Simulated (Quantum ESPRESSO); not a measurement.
# Thickness dependence of 1T-TiSe2, part 2 of 7

Aim: screening, gap and ionisation potential of 1T-TiSe2 against the number of layers.

Quantum ESPRESSO 7.5; plane-wave DFT, PBE, GBRV ultrasoft pseudopotentials.

So far. Step 2 (Variable-cell relaxation, 1 layer):  The last row is no step: it is a fresh SCF in the final cell with a new plane-wave basis, +0 meV from the row before.

## 3. Self-consistent run, 1 layer: no field

The zero-field run is the reference. tefield and dipfield are on already, so that all runs share k-points and boundary.

Level of this step: plane-wave DFT, PBE, GBRV ultrasoft pseudopotentials (Quantum ESPRESSO 7.5).

Input file n1.f0.in:

```
&control
  prefix = 'n1.f0'
  outdir = './out'
  pseudo_dir = './pseudo'
  calculation = 'scf'
  tprnfor = .true.
  tefield = .true.
  dipfield = .true.
/
&system
  ibrav = 0
  nat = 3
  ntyp = 2
  ecutwfc = 40
  ecutrho = 200
  occupations = 'smearing'
  smearing = 'fd'
  degauss = 0.004
  edir = 3
  emaxpos = 0.97
  eopreg = 0.04
  eamp = 0.0
  nbnd = 16
/
&electrons
  conv_thr = 1e-09
  mixing_beta = 0.4
  electron_maxstep = 120
  mixing_mode = 'plain'
/
ATOMIC_SPECIES
  Se  78.9710  se_pbe_v1.uspp.F.UPF
  Ti  47.8670  ti_pbe_v1.4.uspp.F.UPF
CELL_PARAMETERS angstrom
  3.48344940900000 0.00000000000000 0.00000000000000
  -1.74172470500000 3.01675568100000 0.00000000000000
  0.00000000000000 0.00000000000000 20.40493759100000
ATOMIC_POSITIONS crystal
  Se  0.666666666700 0.333333333300 0.423305890600
  Ti  0.000000000000 0.000000000000 0.500000000000
  Se  0.333333333300 0.666666666700 0.576694109400
K_POINTS automatic
  12 12 1 0 0 0
```

On the command line:

```
OMP_NUM_THREADS=1 mpirun -n 4 pw.x -nk 4 -in n1.f0.in > n1.f0.out
```

The program printed:

```text
[banner, memory and clock lines left out]
Program PWSCF v.7.5 starts
[citation notice left out]

[...]
bravais-lattice index     =            0
     lattice parameter (alat)  =       6.5828  a.u.
     unit-cell volume          =    1447.0433 (a.u.)^3
     number of atoms/cell      =            3
     number of atomic types    =            2
     number of electrons       =        24.00
     number of Kohn-Sham states=           16
     kinetic-energy cutoff     =      40.0000  Ry
     charge density cutoff     =     200.0000  Ry
     scf convergence threshold =      1.0E-09
     mixing beta               =       0.4000
     number of iterations used =            8  plain     mixing
     Exchange-correlation=  SLA  PW   PBX  PBC
                           (   1   4   3   4   0   0   0)

[...]
PseudoPot. # 1 for Se read from file:
     ./pseudo/se_pbe_v1.uspp.F.UPF
     Pseudo is Ultrasoft + core correction, Zval =  6.0
     Generated by new atomic code, or converted to UPF format
     Using radial grid of  877 points,  6 beta functions with:
                l(1) =   0
                l(2) =   0
                l(3) =   1
                l(4) =   1
                l(5) =   2
                l(6) =   2
     Q(r) pseudized with  8 coefficients,  rinner =    1.300   1.300   1.300
                                                       1.300   1.300

     PseudoPot. # 2 for Ti read from file:
     ./pseudo/ti_pbe_v1.4.uspp.F.UPF
     Pseudo is Ultrasoft + core correction, Zval = 12.0
     Generated by new atomic code, or converted to UPF format
     Using radial grid of  851 points,  6 beta functions with:
                l(1) =   0
                l(2) =   0
                l(3) =   1
                l(4) =   1
                l(5) =   2
                l(6) =   2
     Q(r) pseudized with  6 coefficients,  rinner =    1.000   1.000   1.000
                                                       1.000   1.000

     atomic species   valence    mass     pseudopotential
     Se                6.00    78.97100     Se( 1.00)
     Ti               12.00    47.86700     Ti( 1.00)

     No symmetry found

[...]
number of k points=    74  Fermi-Dirac smearing, width (Ry)=  0.0040
[...]
Dense  grid:    69143 G-vectors     FFT dimensions: (  30,  30, 180)

     Smooth grid:    49397 G-vectors     FFT dimensions: (  27,  27, 160)

     Initial potential from superposition of free atoms

     starting charge      22.9998, renormalised to      24.0000

     negative rho (up, down):  4.437E-03 0.000E+00

     Adding external electric field

     Computed dipole along edir(3) :
        Dipole               -0.0000 Ry au,         -0.0000 Debye
        Dipole field         -0.0000 Ry au,

        Potential amp.        0.0000 Ry
        Total length         37.0174 bohr

     Starting wfcs are   18 randomized atomic wfcs

     per-process dynamical memory:    71.7 Mb

     Self-consistent Calculation

     iteration #  1     ecut=    40.00 Ry     beta= 0.40
     Davidson diagonalization with overlap
     ethr =  1.00E-02,  avg # of iterations =  2.0

     negative rho (up, down):  4.263E-03 0.000E+00

     Adding external electric field

     Computed dipole along edir(3) :
        Dipole               -0.0003 Ry au,         -0.0007 Debye
        Dipole field         -0.0000 Ry au,

        Potential amp.        0.0002 Ry
        Total length         37.0174 bohr

     total energy              =    -206.61251527 Ry
     estimated scf accuracy    <       0.31435722 Ry

     iteration #  2     ecut=    40.00 Ry     beta= 0.40
[...]
negative rho (up, down):  4.293E-03 0.000E+00

[...]
Dipole                0.0002 Ry au,          0.0006 Debye
[...]
total energy              =    -206.62732423 Ry
     estimated scf accuracy    <       0.53400026 Ry

     iteration #  3     ecut=    40.00 Ry     beta= 0.40
[...]
negative rho (up, down):  4.269E-03 0.000E+00

[...]
Dipole               -0.0007 Ry au,         -0.0018 Debye
[...]
total energy              =    -206.69791207 Ry
     estimated scf accuracy    <       0.02285029 Ry

     iteration #  4     ecut=    40.00 Ry     beta= 0.40
[...]
negative rho (up, down):  4.247E-03 0.000E+00

[...]
Dipole                0.0055 Ry au,          0.0140 Debye
[...]
total energy              =    -206.70120578 Ry
     estimated scf accuracy    <       0.00257506 Ry

     iteration #  5     ecut=    40.00 Ry     beta= 0.40
[...]
negative rho (up, down):  4.269E-03 0.000E+00

[...]
Dipole               -0.0146 Ry au,         -0.0372 Debye
[...]
total energy              =    -206.70152509 Ry
     estimated scf accuracy    <       0.00290890 Ry

     iteration #  6     ecut=    40.00 Ry     beta= 0.40
[...]
negative rho (up, down):  4.290E-03 0.000E+00

[...]
Dipole                0.0005 Ry au,          0.0012 Debye
[...]
total energy              =    -206.70177464 Ry
     estimated scf accuracy    <       0.00095410 Ry

[...]
iteration # 10     ecut=    40.00 Ry     beta= 0.40
[...]
negative rho (up, down):  4.309E-03 0.000E+00

[...]
Dipole                0.0000 Ry au,          0.0000 Debye
[...]
total energy              =    -206.70188651 Ry
     estimated scf accuracy    <       0.00000014 Ry

     iteration # 11     ecut=    40.00 Ry     beta= 0.40
[...]
negative rho (up, down):  4.311E-03 0.000E+00

[...]
Dipole               -0.0000 Ry au,         -0.0000 Debye
[...]
total energy              =    -206.70188658 Ry
     estimated scf accuracy    <       0.00000003 Ry

     iteration # 12     ecut=    40.00 Ry     beta= 0.40
[...]
negative rho (up, down):  4.312E-03 0.000E+00

[...]
Dipole                0.0000 Ry au,          0.0000 Debye
[...]
total energy              =    -206.70188658 Ry
     estimated scf accuracy    <          2.1E-09 Ry

     iteration # 13     ecut=    40.00 Ry     beta= 0.40
[...]
negative rho (up, down):  4.314E-03 0.000E+00

[...]
Dipole               -0.0000 Ry au,         -0.0001 Debye
[...]
End of self-consistent calculation

          k = 0.0000 0.0000 0.0000 (  6293 PWs)   bands (ev):

   -58.8362 -35.0671 -35.0472 -35.0472 -15.0431 -14.1315  -5.9072  -3.3835
    -3.3835  -2.8384  -0.7725  -0.7725  -0.6859  -0.6859  -0.5116   2.2994

          k = 0.0000 0.0962 0.0000 (  6241 PWs)   bands (ev):

   -58.8355 -35.0656 -35.0541 -35.0488 -14.9659 -14.0932  -5.8117  -3.7647
    -3.3640  -2.5489  -1.6133  -1.2738  -0.6684  -0.2280  -0.1602   1.8991

[...]
the Fermi energy is    -1.3156 ev

!    total energy              =    -206.70188658 Ry
     estimated scf accuracy    <          4.1E-10 Ry
     smearing contrib. (-TS)   =      -0.00069350 Ry
     internal energy E=F+TS    =    -206.70119308 Ry

     The total energy is F=E-TS. E is the sum of the following terms:
     one-electron contribution =    -828.55413225 Ry
     hartree contribution      =     414.49118244 Ry
     xc contribution           =     -77.47282125 Ry
     ewald contribution        =     284.83457799 Ry
     electric field correction =       0.00000000 Ry

     convergence has been achieved in  13 iterations

     negative rho (up, down):  4.314E-03 0.000E+00

     Forces acting on atoms (cartesian axes, Ry/au):

     atom    1 type  1   force =     0.00000003   -0.00000005   -0.00407619
     atom    2 type  2   force =    -0.00000004    0.00000014   -0.00000244
     atom    3 type  1   force =     0.00000000   -0.00000009    0.00407863

     Total force =     0.005766     Total SCF correction =     0.000060

[...]
```

It took 53 s on 4 MPI ranks of Arm Neoverse V1, shared host; peak memory 0.44 GiB; 3.6 min of CPU time.

Numbers from this step:

| Item | Value |
| --- | --- |
| free energy | -2812.3224 eV |
| energy at zero smearing | -2812.3177 eV |
| Fermi energy | -1.316 eV |
| dipole along the normal | -2.08e-5 e·Å |
| valence top, on the run's zero | -0.7725 eV |
| conduction bottom, on the run's zero | -1.368 eV |

By band count these two levels touch or overlap: there is no gap, and they are no band edges.

The run needed 13 iterations to bring the estimated error under 1e-09 Ry; the largest force on any atom, held or free, is 0.10 eV/Å.

## 4. Potential by pp.x, 1 layer

The vacuum level is read from the electrostatic potential (plot_num = 11), averaged over planes.

Input file n1.f0.pot.in:

```
&inputpp
  prefix = 'n1.f0'
  outdir = './out'
  filplot = 'n1.f0.pot.dat'
  plot_num = 11
/
```

On the command line:

```
OMP_NUM_THREADS=1 mpirun -n 4 pp.x -in n1.f0.pot.in > n1.f0.pot.out
```

The program printed:

```text
[banner, memory and clock lines left out]
Program POST-PROC v.7.5 starts

          URL

     ./out/n1.f0.save/

     IMPORTANT: XC functional enforced from input :
     Exchange-correlation= PBE
                           (   1   4   3   4   0   0   0)
     Any further DFT definition will be discarded
     Please, verify this is what you really want

     negative rho (up, down):  4.314E-03 0.000E+00

     Adding external electric field

     Computed dipole along edir(3) :
        Dipole               -0.0000 Ry au,         -0.0001 Debye
        Dipole field         -0.0000 Ry au,

        Potential amp.        0.0000 Ry
        Total length         37.0174 bohr

     Calling punch_plot, plot_num =  11

     Adding external electric field

     Computed dipole along edir(3) :
        Dipole               -0.0000 Ry au,         -0.0001 Debye
        Dipole field         -0.0000 Ry au,

        Potential amp.        0.0000 Ry
        Total length         37.0174 bohr

     Writing data to file  n1.f0.pot.dat
     Message from routine chdens:
     namelist plot not found or invalid, exiting
```

It took 0.99 s on 4 MPI ranks; peak memory 0.09 GiB.

Read from the output:

- work function of the upper face: 5.298 eV
- slope of the potential above: 2.40e-5 eV/Å
- upper vacuum line continued to the top atoms, over the Fermi level: 5.298 eV
- work function of the lower face: 5.298 eV
- slope of the potential below: -2.08e-5 eV/Å
- lower vacuum line continued to the bottom atoms, over the Fermi level: 5.298 eV

Electrostatic potential energy of an electron, with the sawtooth; zero at the Fermi level. Potential energy, planar mean against z:

| z (Å) | potential energy, planar mean (eV) |
| --- | --- |
| 0.0 | 5.30 |
| 0.5 | 5.30 |
| 1.0 | 5.30 |
| 1.5 | 5.30 |
| 2.0 | 5.30 |
| 2.5 | 5.30 |
| 3.0 | 5.30 |
| 3.5 | 5.30 |
| 4.0 | 5.30 |
| 4.5 | 5.30 |
| 5.0 | 5.30 |
| 5.5 | 5.29 |
| 6.0 | 5.28 |
| 6.5 | 5.22 |
| 7.0 | 4.95 |
| 7.5 | 3.69 |
| 8.0 | -1.94 |
| 8.5 | -13.0 |
| 9.0 | -10.2 |
| 9.5 | -5.08 |
| 10.0 | -12.3 |
| 10.5 | -10.9 |
| 11.0 | -4.70 |
| 11.5 | -11.8 |
| 12.0 | -11.5 |
| 12.5 | -0.120 |
| 13.0 | 4.09 |
| 13.5 | 5.04 |
| 14.0 | 5.24 |
| 14.5 | 5.28 |
| 15.0 | 5.30 |
| 15.5 | 5.30 |
| 16.0 | 5.30 |
| 16.5 | 5.30 |
| 17.0 | 5.30 |
| 17.5 | 5.30 |
| 18.0 | 5.30 |
| 18.5 | 5.30 |
| 19.0 | 5.30 |
| 19.5 | 5.30 |
| 20.0 | 5.30 |

## 5. Self-consistent run, 1 layer: field 0.1 V/Å

eamp is the field in Hartree atomic units (1 a.u. = 51.42 V/Å). With dipfield on, it is the field in the vacuum beside an isolated sheet. The run starts from the density of the one before.

n1.f1.in is the input of step 3 with these lines changed:

```diff
@@ -1,3 +1,3 @@
 &control
-  prefix = 'n1.f0'
+  prefix = 'n1.f1'
   outdir = './out'
@@ -21,3 +21,3 @@
   eopreg = 0.04
-  eamp = 0.0
+  eamp = 0.00194469
   nbnd = 16
@@ -29,2 +29,3 @@
   mixing_mode = 'plain'
+  startingpot = 'file'
 /
```

On the command line:

```
cp -r out/n1.f0.save out/n1.f1.save
OMP_NUM_THREADS=1 mpirun -n 4 pw.x -nk 4 -in n1.f1.in > n1.f1.out
```

The program printed:

```text
[banner, memory and clock lines left out]
Program PWSCF v.7.5 starts
[...]
number of electrons       =        24.00
     number of Kohn-Sham states=           16
     kinetic-energy cutoff     =      40.0000  Ry
     charge density cutoff     =     200.0000  Ry
[...]
number of k points=    74  Fermi-Dirac smearing, width (Ry)=  0.0040
[...]
Dense  grid:    69143 G-vectors     FFT dimensions: (  30,  30, 180)
[...]
The initial density is read from file :
[...]
negative rho (up, down):  4.314E-03 0.000E+00
[...]
Starting wfcs are   18 randomized atomic wfcs
[...]
negative rho (up, down):  4.311E-03 0.000E+00
[...]
estimated scf accuracy    <       0.01213214 Ry
[...]
negative rho (up, down):  4.306E-03 0.000E+00
[...]
estimated scf accuracy    <       0.16268098 Ry
[...]
negative rho (up, down):  4.307E-03 0.000E+00
[...]
estimated scf accuracy    <       0.00040743 Ry
[...]
negative rho (up, down):  4.310E-03 0.000E+00
[...]
estimated scf accuracy    <       0.00000539 Ry
[...]
negative rho (up, down):  4.312E-03 0.000E+00
[...]
estimated scf accuracy    <       0.00000069 Ry
[...]
negative rho (up, down):  4.312E-03 0.000E+00
[...]
estimated scf accuracy    <       0.00000021 Ry
[...]
negative rho (up, down):  4.313E-03 0.000E+00
[...]
estimated scf accuracy    <       0.00000004 Ry
[...]
negative rho (up, down):  4.313E-03 0.000E+00
[...]
estimated scf accuracy    <       0.00000002 Ry
[...]
negative rho (up, down):  4.314E-03 0.000E+00
[...]
Computed dipole along edir(3) :
        Dipole                0.0588 Ry au,          0.1496 Debye
        Dipole field          0.0005 Ry au,
        E field amplitude [Ha a.u.]:  1.9447E-03
        Potential amp.        0.1061 Ry
        Total length         37.0174 bohr
[...]
the Fermi energy is    -1.3011 ev
!    total energy              =    -206.70200108 Ry
     estimated scf accuracy    <          1.5E-10 Ry
     smearing contrib. (-TS)   =      -0.00069352 Ry
     internal energy E=F+TS    =    -206.70130755 Ry
[...]
one-electron contribution =    -828.55380660 Ry
     hartree contribution      =     414.49092631 Ry
     xc contribution           =     -77.47280644 Ry
     ewald contribution        =     284.83457799 Ry
     electric field correction =      -0.00019881 Ry
     convergence has been achieved in   9 iterations
     negative rho (up, down):  4.314E-03 0.000E+00
[...]
Total force =     0.005855     Total SCF correction =     0.000034
[...]
```

It took 44 s on 4 MPI ranks; peak memory 0.55 GiB; 2.9 min of CPU time.

This step gave:

```
free energy                          : -2812.3240 eV
energy at zero smearing              : -2812.3193 eV
Fermi energy                         : -1.301 eV
dipole along the normal              : 0.03115 e·Å
valence top, on the run's zero       : -0.7580 eV
conduction bottom, on the run's zero : -1.354 eV
```

By band count these two levels touch or overlap: there is no gap, and they are no band edges.

(Part 2 of 7 ends here.)

[Logs are printed without paths, hosts, clocks, repeated set-up lines and the standing remarks that a program may print on its own settings, such as how far it seeks lower states.]

[Hosts, paths, dates, database ids (printed as entryN), source tags and the programs' standing remarks are cut or masked in the printed files.]

[Maps of the electrostatic potential energy from the unnamed code leave out the sawtooth potential of an applied field or a dipole correction, so their vacuum need not be flat; planar profiles and work functions include it.]
